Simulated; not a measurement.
Computed results, one entry a study.

### BaF2 (96 atoms) in the fluid state

The cell holds 96 atoms: 32 Ba and 64 F. Its edges and angles: a = 13.172 Å, b = 13.172 Å, c = 13.172 Å, α = 90.0°, β = 90.0°, γ = 90.0°. 96 atoms (32 Ba, 64 F) packed at random in a cube at 4.08 g/cm^3 and pushed apart as soft spheres, cations and anions kept from their own kind; a start for melting by ab initio MD, not an equilibrated structure. The density is the measured one of the melt at 1700 K (4.0767 g/cm^3).

* method: Kohn-Sham DFT, PBE, PAW (set soft_2), plane waves (and 1 further level or step)
* program: unnamed code
* settings of one run: cutoff 420 eV, 1×1×1 k-mesh, Fermi-Dirac occupations, smearing width 0.146 eV, threads 32, repeats 1×1×1
* cost: 6 runs, 22 min in all on 1 × NVIDIA GB200 with 32 threads of Arm Neoverse V2, shared host (the runs of this entry)
* notes: One k-point samples the zone, so gaps and level spacings can miss the band edges. The program’s warnings: xc potential rough in thin density. Liquid at 1700 K: the slope of the later half of the mean square displacement gives diffusion coefficients of about 3.0e-5 cm²/s (Ba) and 1.3e-4 cm²/s (F); over so short a run these are rough. Filled and empty levels are parted by 3.53 eV (at Γ alone); a semilocal functional tends to put such gaps too low. In a disordered cell it changes from sample to sample and from frame to frame. The pressure of a single frame lacks the kinetic term, about 0.99 GPa here. Spin–orbit coupling is left out, which matters for the levels of the heavy elements.
* mean temperature, second half (liquid at 1700 K): 1714 K
* temperature swing, second half (liquid at 1700 K): 157.2 K
* mean pressure, second half (liquid at 1700 K): 1.147 GPa
* slope of the conserved energy against time, by least squares (liquid at 1700 K): 0.0001 meV/atom/ps
* free energy per atom: -2523.7390 eV/atom
* pressure: 1.053 GPa
* r.m.s. force component: 0.9306 eV/Å
* spacing of highest filled and lowest empty level: 3.532 eV
* wall time of the 6 DFT runs: 22 min

Melting at 2550 K: by the end of the lags followed (0.48 ps), the least mobile element has a mean square displacement of 2.0 Å², too little over such short lags to show that the memory of the start is lost. Liquid at 1700 K: by the end of the lags followed (2.18 ps), the least mobile element has a mean square displacement of 4.6 Å², still rising in step with time, as in a fluid.

[Hosts, paths, dates, database ids (printed as entryN), source tags and the programs' standing remarks are cut or masked in the printed files.]
